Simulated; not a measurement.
# SrB4 (built on the sites of a database entry of SrIn4), mode at Γ of 449.7i cm⁻¹, pattern of space group no. 2: energy from the parent against largest atomic shift, fitted and tested on a withheld row

System: SrB4 (built on the sites of a database entry of SrIn4), mode at Γ of 449.7i cm⁻¹, pattern of space group no. 2, 1 Sr and 4 B in the cell. Cell as run: a = 5.712, b = 5.712, c = 5.712 Å, angles 148.0, 148.0, 45.8°, 5 atoms. From the study “SrB4 (built on the sites of a database entry of SrIn4): following an unstable mode”.

Method: DFT PBEsol, scalar-relativistic, plane waves, PAW. Settings shared by all rows: cutoff 420 eV, Methfessel-Paxton occupations, smearing width 0.2 eV. Each path keeps the symmetry of its pattern, so a lower phase may lie along a pattern not tried. The q mesh stands for a supercell only 6.3 Å across, so branches between the solved wavevectors are rough. A phonon run warned that its eigensolver left some bands unconverged in a pass. The starting cell was built on a prototype and not taken from a measurement, so the phase need not exist.

The table, with one value held back:

```csv
largest atomic shift (Å),energy from the parent (meV/atom)
0,0.0
0.04,-4.1
0.08,-17.6
0.14,-50.6
0.22,-88.2
0.32,?
0.45,42.4
```

Choose a law, fit it, and give the withheld energy from the parent (largest atomic shift = 0.32 Å).

**Law.** Measured from the parent, where it is zero, the energy is expanded in even powers of the amplitude, as for a mode whose two signs are alike. In symbols, E = c2 u² + c4 u⁴ + c6 u⁶, with energy from the parent in meV/atom.

**Fit.** Least squares on 5 rows gives c2 = -3102.47, c4 = 29562.2 and c6 = -65221.3.

```csv
largest atomic shift (Å),computed,fit,computed − fit
0.04,-4.1,-4.89,0.79
0.08,-17.6,-18.66,1.06
0.14,-50.6,-49.94,-0.66
0.22,-88.2,-88.30,0.10
0.45,42.4,42.40,0.00
```

The quadratic term is negative, so the parent is unstable along this mode; the fit's minimum lies at u = 0.26 Å, 94.8 meV/atom down.

**Prediction.** At largest atomic shift = 0.32 Å the law predicts -77.74 meV/atom. The computed value is -85.1 meV/atom, 7.36 below the prediction (9.5 % of it). The row lies between fitted rows, so this is an interpolation. The miss is 11 times the rms residual of the fit, 0.66.

So the prediction fails: the law follows the fitted rows but not this one.

Wall times in the study that this comes from, which may hold more runs than are used here (PBEsol, SrB4, cutoff 420 eV), all on 8 threads of Arm Neoverse V1, shared host:

| run | atoms | k-mesh | q-mesh | runs | wall time |
| --- | --- | --- | --- | --- | --- |
| SCF | 5 | 6×6×6 | – | 1 | 0.64 s |
| cell relaxation | 5 | 6×6×6 | – | 1 | 6.1 s |
| cell relaxation | 5 | 16×16×16 | – | 3 | 15 to 97 s each |
| SCF | 5 | 16×16×16 | – | 15 | 2.4 to 14 s each |
| DFPT phonons | 5 | 16×16×16 | – | 1 | 72 s |
| DFPT phonons | 5 | 16×16×16 | 2×2×2 | 1 | 6.2 min |
| SCF | 10 | 12×12×4 | – | 23 | 2.4 to 12 s each |
| cell relaxation | 10 | 12×12×4 | – | 3 | 53 to 92 s each |
| cell relaxation | 5 | 12×12×12 | – | 1 | 36 s |
| DFPT phonons | 5 | 12×12×12 | – | 1 | 61 s |

[Logs are printed without paths, hosts, clocks, repeated set-up lines and the standing remarks that a program may print on its own settings, such as how far it seeks lower states.]

[Hosts, paths, dates, database ids (printed as entryN), source tags and the programs' standing remarks are cut or masked in the printed files.]
